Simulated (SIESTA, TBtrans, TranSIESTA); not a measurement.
# Green-function transport: 11 atomic layers of InAs(001), As-terminated, between Mo(100) leads (relaxed at zero bias, lead layers held)

Which level of theory is enough for the transmission of 11 atomic layers of InAs(001), As-terminated, between Mo(100) leads (relaxed at zero bias, lead layers held)? The current runs along the third cell vector; the first and last atoms are layers of the leads.

Program: SIESTA 5.4.2, TranSIESTA 5.4.2 and TBtrans 5.4.2. Level of theory: PBE, numerical atomic orbitals (DZP), PseudoDojo norm-conserving files converted to PSML; other levels are named step by step, in the first sound run; inputs show where later runs differ. Results are calculated unless marked as measured.

## 1. The starting structure

The cell holds 37 atoms: 26 Mo, 6 As and 5 In. Its edges and angles: a = 4.469 Å, b = 4.469 Å, c = 37.550 Å, α = 90.0°, β = 90.0°, γ = 90.0°. Regions: left electrode layer, 8 atoms (8 Mo); scattering region, 21 atoms (10 Mo, 6 As and 5 In); right electrode layer, 8 atoms (8 Mo). The structure's axis is c.

## 2. Relaxing the channel

Contact distances set the coupling to the leads, so they are relaxed before any transport step; the lead layers are held so that they stay copies of the electrode cell.

Input file RELAX.fdf:

```
SystemLabel RELAX
NumberOfAtoms 37
NumberOfSpecies 3
%block ChemicalSpeciesLabel
  1 42 Mo
  2 33 As
  3 49 In
%endblock ChemicalSpeciesLabel
LatticeConstant 1.0 Ang
%block LatticeVectors
  4.468915 0.000000 0.000000
  0.000000 4.468915 0.000000
  0.000000 0.000000 37.550315
%endblock LatticeVectors
AtomicCoordinatesFormat Ang
%block AtomicCoordinatesAndAtomicSpecies
  0.000000 0.000000 0.790000 1
  2.234457 2.234457 0.790000 1
  2.234457 0.000000 2.370000 1
  0.000000 2.234457 2.370000 1
  0.000000 0.000000 3.950000 1
  2.234457 2.234457 3.950000 1
  2.234457 0.000000 5.530000 1
  0.000000 2.234457 5.530000 1
  0.000000 0.000000 7.110000 1
  2.234457 2.234457 7.110000 1
  2.234457 0.000000 8.690000 1
  0.000000 2.234457 8.690000 1
  0.000000 0.000000 10.393907 2
  2.234457 0.000000 11.912157 3
  2.234457 2.234457 13.430407 2
  0.000000 2.234457 14.948657 3
  0.000000 0.000000 16.466907 2
  2.234457 0.000000 17.985157 3
  2.234457 2.234457 19.503407 2
  0.000000 2.234457 21.021657 3
  0.000000 0.000000 22.539907 2
  2.234457 0.000000 24.058157 3
  2.234457 2.234457 25.576407 2
  2.234457 0.000000 27.280315 1
  0.000000 2.234457 27.280315 1
  0.000000 0.000000 28.860315 1
  2.234457 2.234457 28.860315 1
  2.234457 0.000000 30.440315 1
  0.000000 2.234457 30.440315 1
  0.000000 0.000000 32.020315 1
  2.234457 2.234457 32.020315 1
  2.234457 0.000000 33.600315 1
  0.000000 2.234457 33.600315 1
  0.000000 0.000000 35.180315 1
  2.234457 2.234457 35.180315 1
  2.234457 0.000000 36.760315 1
  0.000000 2.234457 36.760315 1
%endblock AtomicCoordinatesAndAtomicSpecies
XC.Functional GGA
XC.Authors PBE
PAO.BasisSize DZP
PAO.EnergyShift 0.01 Ry
PAO.SplitNorm 0.15
Mesh.Cutoff 250 Ry
ElectronicTemperature 800 K
Spin non-polarized
MaxSCFIterations 70
SCF.MustConverge true
SCF.DM.Tolerance 0.001
SCF.H.Tolerance 0.01 eV
SCF.Mixer.Method Pulay
SCF.Mixer.Weight 0.05
SCF.Mixer.History 10
WriteMullikenPop 1
%block kgrid.MonkhorstPack
  4 0 0 0.0
  0 4 0 0.0
  0 0 1 0.0
%endblock kgrid.MonkhorstPack
Diag.ParallelOverK true
MD.TypeOfRun Broyden
MD.Steps 16
MD.MaxForceTol 0.08 eV/Ang
MD.MaxDispl 0.15 Ang
Geometry.Must.Converge false
WriteForces true
WriteMDXmol true
%block Geometry.Constraints
  atom [1 -- 8]
  atom [30 -- 37]
%endblock Geometry.Constraints
```

The run is started by

```console
$ OMP_NUM_THREADS=1 mpirun -n 4 siesta RELAX.fdf > relax.out
```

Output:

```text
[set-up: chosen lines alone; mixer, timer, moment and ruler lines and repeats of a warning are left out throughout]
                           *  WELCOME TO SIESTA  *
reinit: Reading from file RELAX.fdf
reinit: System Label: RELAX
Semicore shell(s) with  8 electrons included in the valence for Mo
Semicore shell(s) with 10 electrons included in the valence for As
Semicore shell(s) with 10 electrons included in the valence for In
%block PAO.Basis                 # Define Basis set
# WARNING: This information might be incomplete!
Mo                    5                    # Species label, number of l-shells
 n=4   0   1                         # n, l, Nzeta
   2.931
   1.000
 n=5   0   2                         # n, l, Nzeta
   7.780      5.825
   1.000      1.000
 n=4   1   1                         # n, l, Nzeta
   3.346
   1.000
 n=5   1   1                         # n, l, Nzeta
   7.780
   1.000
 n=4   2   2                         # n, l, Nzeta
   5.681      3.889
   1.000      1.000
As                    4                    # Species label, number of l-shells
 n=4   0   2                         # n, l, Nzeta
   4.878      3.442
   1.000      1.000
 n=4   1   2                         # n, l, Nzeta
   6.330      4.543
   1.000      1.000
 n=3   2   1                         # n, l, Nzeta
   2.547
   1.000
 n=4   2   1                         # n, l, Nzeta
   6.330
   1.000
In                    4                    # Species label, number of l-shells
 n=5   0   2                         # n, l, Nzeta
   6.130      4.466
   1.000      1.000
 n=5   1   2                         # n, l, Nzeta
   8.345      6.217
   1.000      1.000
 n=4   2   1                         # n, l, Nzeta
   3.597
   1.000
 n=5   2   1                         # n, l, Nzeta
   8.345
   1.000
%endblock PAO.Basis
siesta: System type = bulk
initatomlists: Number of atoms, orbitals, and projectors:     37   692   666
redata: Spin configuration                          = none
redata: Mesh Cutoff                                 =   250.0000 Ry
redata: Max. number of SCF Iter                     =       70
Total number of electrons:   519.000000
siesta: k-grid: Number of k-points = 11
  [ 1 -- 8 ]
  [ 30 -- 37 ]
                        Begin Broyden opt. move =      0
Attempting to read DM from file... Failed...
InitMesh: MESH = 48 x 48 x 360 = 829440
InitMesh: Mesh cutoff (required, used) =   250.000   254.027 Ry
[...]
iscf     Eharris(eV)        E_KS(eV)     FreeEng(eV)     dDmax    Ef(eV) dHmax(eV)
   scf:    1   -75421.806351   -75867.378957   -75867.666684  1.126043 -2.246565 71.157199
   scf:    2   -54331.719043   -69358.890606   -69359.413858  1.016528 -3.338248523.238268
   scf:    3   -74463.473789   -75937.012642   -75937.301036  1.090233 -2.658440 64.675108
   scf:    4   -76043.415711   -76004.641877   -76004.957250  0.076263 -2.643501 29.874393
   scf:    5   -76037.353461   -76027.577519   -76027.848019  0.110906 -2.854088  6.834710
   scf:    6   -76031.403310   -76030.655470   -76030.914971  0.070373 -2.974210 11.722362
   scf:    7   -76038.602541   -76035.688898   -76035.936992  0.072844 -3.101829  6.729651
   scf:    8   -76049.462383   -76044.265396   -76044.553844  0.235214 -3.530340  6.661228
   scf:    9   -76045.418552   -76045.589811   -76045.930136  0.054229 -3.534327  4.121129
   scf:   10   -76045.971137   -76045.816554   -76046.159593  0.008741 -3.549078  3.116180
   scf:   11   -76045.315634   -76045.885010   -76046.219271  0.021195 -3.595518  1.859545
   scf:   12   -76044.582612   -76045.759320   -76046.115685  0.027623 -3.541190  2.466361
[... 113 or more further cycles, with the geometry moves between them ...]
   scf:   12   -76047.024711   -76047.024585   -76047.298893  0.000278 -3.564482  0.020276
   scf:   13   -76047.024611   -76047.024603   -76047.298904  0.000053 -3.564382  0.003832
SCF Convergence by DM+H criterion
max |DM_out - DM_in|         :     0.0000525031
max |H_out - H_in|      (eV) :     0.0038324503
SCF cycle converged after 13 iterations
[...]
siesta: E_KS(eV) =           -76047.0246
[...]
Max    0.098053    constrained
[...]
Begin Broyden opt. move =      9
[...]
InitMesh: MESH = 48 x 48 x 360 = 829440
InitMesh: Mesh cutoff (required, used) =   250.000   254.027 Ry
[...]
iscf     Eharris(eV)        E_KS(eV)     FreeEng(eV)     dDmax    Ef(eV) dHmax(eV)
   scf:    1   -76044.693894   -76046.284738   -76046.567355  0.024615 -3.561383  5.095632
   scf:    2    -3151.105338   -51783.999528   -51784.534037  1.705775 -2.402980**********
   scf:    3   -76198.483608   -76046.496286   -76046.767128  1.704788 -3.567795  4.672218
   scf:    4   -76046.854281   -76047.004908   -76047.276731  0.008546 -3.569638  1.146969
   scf:    5   -76047.004668   -76047.024538   -76047.297704  0.004970 -3.566924  0.369421
   scf:    6   -76047.027630   -76047.026839   -76047.299966  0.000777 -3.566707  0.204615
   scf:    7   -76047.028681   -76047.028086   -76047.301019  0.000620 -3.566305  0.055542
   scf:    8   -76047.028297   -76047.028213   -76047.301112  0.000216 -3.566141  0.038829
   scf:    9   -76047.028347   -76047.028300   -76047.301162  0.000253 -3.566072  0.027245
   scf:   10   -76047.028271   -76047.028304   -76047.301204  0.000277 -3.566189  0.007534
SCF Convergence by DM+H criterion
max |DM_out - DM_in|         :     0.0002767041
max |H_out - H_in|      (eV) :     0.0075340277
SCF cycle converged after 10 iterations
[...]
siesta: E_KS(eV) =           -76047.0283
[...]
Max    0.075161    constrained
[...]
outcoor: Relaxed atomic coordinates (Ang):
[...]
siesta: Final energy (eV):
siesta:  Band Struct. =  -14052.373131
siesta:       Kinetic =   33828.720597
siesta:       Hartree =  108755.312700
siesta:         Edftu =       0.000000
siesta:       Eso     =       0.000000
siesta:    Ext. field =       0.000000
siesta:         Exch. =  -12963.365632
siesta:         Corr. =    -921.052242
siesta:     Bulk bias =       0.000000
siesta:   Exch.-corr. =  -13884.417874
siesta:  Ion-electron = -253648.527702
siesta:       Ion-ion =   48901.883974
siesta:       Ekinion =       0.000000
siesta: D3 dispersion =       0.000000
siesta:         Total =  -76047.028304
siesta:         Fermi =      -3.566189
[...]
WARNING: BASIS_ENTHALPY and BASIS_HARRIS_ENTHALPY files are deprecated. They will be removed in future releases.
[...]
Job completed
Job completed
```

Elapsed: 16 min, on 4 MPI ranks of Arm Neoverse V1, shared host; peak memory 1.8 GiB.

Step by step:

| step | energy less that of the first step (eV) |
| --- | --- |
| 1 | 0.0000 |
| 2 | -0.2009 |
| 3 | -0.6935 |
| 4 | -0.7280 |
| 5 | -0.7641 |
| 6 | -0.8118 |
| 7 | -0.8719 |
| 8 | -0.8794 |
| 9 | -0.8880 |

The atoms that moved most (Å):

| atom | dx | dy | dz | length |
| --- | --- | --- | --- | --- |
| As13 | 0.000 | 0.000 | -0.379 | 0.379 |
| As23 | 0.000 | 0.000 | 0.370 | 0.370 |
| Mo12 | 0.000 | 0.000 | -0.092 | 0.092 |
| Mo25 | 0.000 | 0.000 | 0.085 | 0.085 |
| In14 | 0.000 | 0.000 | -0.060 | 0.060 |
| In22 | 0.000 | 0.000 | 0.054 | 0.054 |
| Mo11 | 0.000 | 0.000 | -0.053 | 0.053 |
| Mo24 | 0.000 | 0.000 | 0.045 | 0.045 |

The relaxed structure:

```xyz
37
Lattice="4.4689 0.0000 0.0000 0.0000 4.4689 0.0000 0.0000 0.0000 37.5503" Properties=species:S:1:pos:R:3 pbc="T T T"
Mo    0.0000    0.0000    0.7900
Mo    2.2345    2.2345    0.7900
Mo    2.2345    0.0000    2.3700
Mo    0.0000    2.2345    2.3700
Mo    0.0000    0.0000    3.9500
Mo    2.2345    2.2345    3.9500
Mo    2.2345    0.0000    5.5300
Mo    0.0000    2.2345    5.5300
Mo    0.0000    0.0000    7.0808
Mo    2.2345    2.2345    7.1460
Mo    2.2345    0.0000    8.6372
Mo    0.0000    2.2345    8.5976
As    0.0000    0.0000   10.0153
In    2.2345    0.0000   11.8525
As    2.2345    2.2345   13.4206
In    0.0000    2.2345   14.9660
As    0.0000    0.0000   16.4786
In    2.2345    0.0000   17.9851
As    2.2345    2.2345   19.4917
In    0.0000    2.2345   21.0035
As    0.0000    0.0000   22.5474
In    2.2345    0.0000   24.1123
As    2.2345    2.2345   25.9461
Mo    2.2345    0.0000   27.3254
Mo    0.0000    2.2345   27.3655
Mo    0.0000    0.0000   28.8184
Mo    2.2345    2.2345   28.8807
Mo    2.2345    0.0000   30.4438
Mo    0.0000    2.2345   30.4374
Mo    0.0000    0.0000   32.0203
Mo    2.2345    2.2345   32.0203
Mo    2.2345    0.0000   33.6003
Mo    0.0000    2.2345   33.6003
Mo    0.0000    0.0000   35.1803
Mo    2.2345    2.2345   35.1803
Mo    2.2345    0.0000   36.7603
Mo    0.0000    2.2345   36.7603
```

This step gave:

| Quantity | Value |
| --- | --- |
| free energy | -76047.3012 eV |
| Fermi energy | -3.566 eV |
| orbitals | 692 |
| largest force component on a free atom | 0.07516 eV/Å |
| geometry steps | 10 |

The path lists 9 of the run's 10 geometries; the energy of the last one is missing from the table. From the first geometry to the last the energy changes by -0.892 eV.

## 3. Bulk run of the lead

This step: PBE, numerical atomic orbitals (DZP), PseudoDojo norm-conserving files converted to PSML; periodic bulk run (SIESTA 5.4.2).

System of this step: principal layer of the lead. Symmetry: Im-3m, No. 229, cubic system. Conventional cell: a = 3.160 Å, b = 3.160 Å, c = 3.160 Å, α = 90.00°, β = 90.00°, γ = 90.00°. Nearest to Mo lie 8 Mo at 2.74 Å.

The half-infinite leads enter through self-energies, which come from the Hamiltonian of one bulk principal layer. This run also gives the lead's Fermi level, to which the junction is matched.

Input file ELEC.fdf:

```
SystemLabel ELEC
NumberOfAtoms 8
NumberOfSpecies 3
%block ChemicalSpeciesLabel
  1 42 Mo
  2 33 As
  3 49 In
%endblock ChemicalSpeciesLabel
LatticeConstant 1.0 Ang
%block LatticeVectors
  4.468915 0.000000 0.000000
  0.000000 4.468915 0.000000
  0.000000 0.000000 6.320000
%endblock LatticeVectors
AtomicCoordinatesFormat Ang
%block AtomicCoordinatesAndAtomicSpecies
  0.000000 0.000000 0.790000 1
  2.234457 2.234457 0.790000 1
  2.234457 0.000000 2.370000 1
  0.000000 2.234457 2.370000 1
  0.000000 0.000000 3.950000 1
  2.234457 2.234457 3.950000 1
  2.234457 0.000000 5.530000 1
  0.000000 2.234457 5.530000 1
%endblock AtomicCoordinatesAndAtomicSpecies
XC.Functional GGA
XC.Authors PBE
PAO.BasisSize DZP
PAO.EnergyShift 0.01 Ry
PAO.SplitNorm 0.15
Mesh.Cutoff 300 Ry
ElectronicTemperature 300 K
Spin non-polarized
MaxSCFIterations 200
SCF.MustConverge true
SCF.DM.Tolerance 0.0001
SCF.H.Tolerance 0.001 eV
SCF.Mixer.Method Pulay
SCF.Mixer.Weight 0.05
SCF.Mixer.History 10
WriteMullikenPop 1
%block kgrid.MonkhorstPack
  6 0 0 0.0
  0 6 0 0.0
  0 0 16 0.0
%endblock kgrid.MonkhorstPack
Diag.ParallelOverK true
TS.HS.Save true
TS.DE.Save true
```

The run is started by

```console
$ OMP_NUM_THREADS=1 mpirun -n 4 siesta ELEC.fdf > dzp.lead.out
```

Output:

```text
[set-up: chosen lines alone; mixer, timer, moment and ruler lines and repeats of a warning are left out throughout]
                           *  WELCOME TO SIESTA  *
reinit: Reading from file ELEC.fdf
reinit: System Label: ELEC
Semicore shell(s) with  8 electrons included in the valence for Mo
Semicore shell(s) with 10 electrons included in the valence for As
Semicore shell(s) with 10 electrons included in the valence for In
%block PAO.Basis                 # Define Basis set
# WARNING: This information might be incomplete!
Mo                    5                    # Species label, number of l-shells
 n=4   0   1                         # n, l, Nzeta
   2.931
   1.000
 n=5   0   2                         # n, l, Nzeta
   7.780      5.825
   1.000      1.000
 n=4   1   1                         # n, l, Nzeta
   3.346
   1.000
 n=5   1   1                         # n, l, Nzeta
   7.780
   1.000
 n=4   2   2                         # n, l, Nzeta
   5.681      3.889
   1.000      1.000
As                    4                    # Species label, number of l-shells
 n=4   0   2                         # n, l, Nzeta
   4.878      3.442
   1.000      1.000
 n=4   1   2                         # n, l, Nzeta
   6.330      4.543
   1.000      1.000
 n=3   2   1                         # n, l, Nzeta
   2.547
   1.000
 n=4   2   1                         # n, l, Nzeta
   6.330
   1.000
In                    4                    # Species label, number of l-shells
 n=5   0   2                         # n, l, Nzeta
   6.130      4.466
   1.000      1.000
 n=5   1   2                         # n, l, Nzeta
   8.345      6.217
   1.000      1.000
 n=4   2   1                         # n, l, Nzeta
   3.597
   1.000
 n=5   2   1                         # n, l, Nzeta
   8.345
   1.000
%endblock PAO.Basis
siesta: System type = bulk
initatomlists: Number of atoms, orbitals, and projectors:      8   152   144
redata: Spin configuration                          = none
redata: Mesh Cutoff                                 =   300.0000 Ry
redata: Max. number of SCF Iter                     =      200
Total number of electrons:   112.000000
siesta: k-grid: Number of k-points = 312
Attempting to read DM from file... Failed...
InitMesh: MESH = 48 x 48 x 72 = 165888
InitMesh: Mesh cutoff (required, used) =   300.000   318.846 Ry
[...]
iscf     Eharris(eV)        E_KS(eV)     FreeEng(eV)     dDmax    Ef(eV) dHmax(eV)
   scf:    1   -15228.026392   -15282.080019   -15282.086068  0.473146 -1.941998  6.671241
   scf:    2   -15285.446603   -15283.779786   -15283.787186  0.041579 -2.069887  6.099442
   scf:    3   -15297.134639   -15292.533700   -15292.544712  0.371680 -3.377809  0.167185
   scf:    4   -15292.480397   -15292.524088   -15292.534600  0.028680 -3.270029  0.376602
   scf:    5   -15292.563736   -15292.546920   -15292.557836  0.012454 -3.362046  0.092857
   scf:    6   -15292.549168   -15292.548451   -15292.559475  0.004490 -3.390117  0.005574
   scf:    7   -15292.548478   -15292.548469   -15292.559480  0.000588 -3.388213  0.004340
   scf:    8   -15292.548470   -15292.548470   -15292.559481  0.000041 -3.388457  0.003493
   scf:    9   -15292.548469   -15292.548469   -15292.559481  0.000014 -3.388521  0.003238
mix: Pulay -- inversion failed, > SVD [rank/size] 3 / 8
   scf:   10   -15292.548465   -15292.548468   -15292.559484  0.000174 -3.389556  0.000514
   scf:   11   -15292.548468   -15292.548468   -15292.559484  0.000011 -3.389479  0.000284
SCF Convergence by DM+H criterion
max |DM_out - DM_in|         :     0.0000109131
max |H_out - H_in|      (eV) :     0.0002837423
SCF cycle converged after 11 iterations
[...]
siesta: E_KS(eV) =           -15292.5485
[...]
Max    0.000007    constrained
[...]
siesta: Final energy (eV):
siesta:  Band Struct. =   -3197.837389
siesta:       Kinetic =    4821.119728
siesta:       Hartree =    1931.747087
siesta:         Edftu =       0.000000
siesta:       Eso     =       0.000000
siesta:    Ext. field =       0.000000
siesta:         Exch. =   -2067.482586
siesta:         Corr. =    -172.708916
siesta:     Bulk bias =       0.000000
siesta:   Exch.-corr. =   -2240.191502
siesta:  Ion-electron =   -9558.795292
siesta:       Ion-ion =  -10246.428489
siesta:       Ekinion =       0.000000
siesta: D3 dispersion =       0.000000
siesta:         Total =  -15292.548468
siesta:         Fermi =      -3.389479
[...]
WARNING: BASIS_ENTHALPY and BASIS_HARRIS_ENTHALPY files are deprecated. They will be removed in future releases.
[...]
Mulliken Atomic Populations:
Atom #   charge [q] valence [e]  Species
     1     0.000001   13.999999  Mo
     2    -0.000001   14.000001  Mo
     3     0.000000   14.000000  Mo
     4     0.000000   14.000000  Mo
     5     0.000001   13.999999  Mo
     6    -0.000001   14.000001  Mo
     7     0.000000   14.000000  Mo
     8     0.000000   14.000000  Mo
--------------------
 Total     0.000000
[...]
Job completed
Job completed
```

Wall time 35 s (4 MPI ranks); peak memory 0.93 GiB.

This step gave:

```
free energy                                    : -15292.5595 eV
Fermi energy                                   : -3.389 eV
orbitals                                       : 152
largest coupling past the next principal layer : 4.31e-7 eV
```

SIESTA lists orbital radii in bohr. The longest on the lead's atoms, 7.78 bohr, is 4.12 Å, so two such orbitals overlap up to 8.23 Å; the nearest atoms of layers two apart are 8.21 Å apart. The projectors of the pseudopotentials let the Hamiltonian reach a little farther than the overlap.

A principal layer may touch only the next one. The stored Hamiltonian's elements past the next layer are 4.3e-7 eV at most, small enough to leave out.

(Part 1 of 4 ends here.)

[Logs are printed without paths, hosts, clocks, repeated set-up lines and the standing remarks that a program may print on its own settings, such as how far it seeks lower states.]

[Hosts, paths, dates, database ids (printed as entryN), source tags and the programs' standing remarks are cut or masked in the printed files.]

[The hand estimate by Mott's formula is printed only where it lies within 25 % of the full integral.]
